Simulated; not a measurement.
Records of electronic-structure calculations.

**Ge2Rh2W, from a guessed structure to a relaxed one**

Symmetry: I4/mmm, No. 139, tetragonal system. Conventional cell: a = 3.871 Å, b = 3.871 Å, c = 10.535 Å, α = 90.00°, β = 90.00°, γ = 90.00°. Nearest to W lie 8 Ge at 2.99 Å and 8 Rh at 3.27 Å. Rh has 4 Ge at 2.41 Å and 4 Rh at 2.74 Å and 4 W at 3.27 Å nearest. Nearest to Ge lie 1 Ge at 2.38 Å and 4 Rh at 2.41 Å and 4 W at 2.99 Å. Farther neighbours are not listed.

```
W Rh Ge
1.0
    -1.93540    1.93540    5.26728
     1.93540   -1.93540    5.26728
     1.93540    1.93540   -5.26728
W Rh Ge
1 2 2
Direct
  0.00000 0.00000 0.00000
  0.25000 0.75000 0.50000
  0.75000 0.25000 0.50000
  0.38692 0.38692 0.00000
  0.61308 0.61308 0.00000
```

```yaml
method: DFT, PBE, plane-wave PAW, files of the set soft_1, scalar-relativistic, no spin, cell and ions relaxed at zero pressure; PAW set soft_1 (and 1 further level or step)
program: unnamed code
settings_of_one_run: cutoff 420 eV, 9×9×9 k-mesh, Fermi-Dirac occupations, smearing width 0.05 eV, PAW set soft 1
cost: 2 runs, 36 s in all on 4 threads of Intel Xeon Platinum 8488C (Sapphire Rapids), shared host (the runs of this entry)
notes: Bands cross the Fermi level, so it is a metal or semimetal at this level. Spin-orbit coupling is left out, which can matter for elements this heavy. The runs have no spin, and magnetism wasn’t tested.
space_group_relaxed: I4/mmm
conventional_cell: a = 3.871, b = 3.871, c = 10.535 Å; α = 90.0°, β = 90.0°, γ = 90.0°
volume_per_atom: 15.78 Å³ (guess 15.52)
```

Ge2Rh2W relaxes to I4/mmm with a = 3.871, b = 3.871 and c = 10.535 Å. The guessed volume was 2 % too small.

[Logs are printed without paths, hosts, clocks, repeated set-up lines and the standing remarks that a program may print on its own settings, such as how far it seeks lower states.]

[Hosts, paths, dates, database ids (printed as entryN), source tags and the programs' standing remarks are cut or masked in the printed files.]
